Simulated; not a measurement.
**What do other settings change for diamond-structure Si, size series (64 atoms)?**

The cell holds 64 atoms: 64 Si. Cell: a = 10.862 Å, b = 10.862 Å, c = 10.862 Å, α = 90.0°, β = 90.0°, γ = 90.0°. It derives from Si (diamond-structure), repeated 2×2×2. Diamond-structure Si (a = 5.431 Å), 2 x 2 x 2 conventional cells; every coordinate displaced by a Gaussian of 0.05 Å.

Geometry: as built.

Reference run: Kohn-Sham DFT, PBE, PAW (set soft_2), plane waves, cutoff 420 eV, Γ point, fixed occupations.

* r.m.s. force component: 0.8084 eV/Å
* pressure: 3.438 GPa
* gap (highest filled to lowest empty level): 0.4435 eV
* SCF cycles: 7
* time: 7.7 s on 4 threads of Arm Neoverse V2, shared host

Q: Estimate how much each variant changes the results, and its time and memory.
- functional HSE06
- functional r2SCAN (500 eV)
- functional LDA
- functional HSE06, support functions
- functional PBE0
- functional PBEsol
- functional B3LYP

Differences are against the plane-wave reference (Kohn-Sham DFT, PBE, PAW (set soft_2), plane waves), whose r.m.s. force component is 0.808 eV/Å. Times are for 4 threads of Arm Neoverse V2, shared host. The reference's time includes grids, which some other runs skip.

```tsv
run	Δ force, r.m.s. (meV/Å)	share of r.m.s. force (%)	Δ pressure (GPa)	Δ gap (eV)	cycles	time	host memory (GiB)
reference	-	-	-	-	7	7.7 s	1.0
functional HSE06	51.8	6.40	-1.55	0.601	21	98 s	2.3
functional r2SCAN (500 eV)	31.8	3.94	-1.26	0.183	7	21 s	2.7
functional LDA	36.7	4.54	-3.57	-0.107	7	6.7 s	0.93
functional HSE06, support functions	51.8	6.41	-1.55	0.601	10	3.1 min	5.9
functional PBE0	56.3	6.97	-1.72	1.29	22	1.7 min	2.3
functional PBEsol	17.0	2.10	-1.87	-0.112	7	7.2 s	1.0
functional B3LYP	56.6	7.00	0.734	1.26	22	96 s	2.3
```

Among the changes of functional, dispersion, potentials or spin set against this reference that can be judged, functional B3LYP moves the forces most, by 57 meV/Å r.m.s. (7.0 %). Left aside, for changing more than the model or being in doubt: functional HSE06, support functions (52 meV/Å). The gap changes by +0.60 eV with HSE06. 

[Logs are printed without paths, hosts, clocks, repeated set-up lines and the standing remarks that a program may print on its own settings, such as how far it seeks lower states.]

[Hosts, paths, dates, database ids (printed as entryN), source tags and the programs' standing remarks are cut or masked in the printed files.]
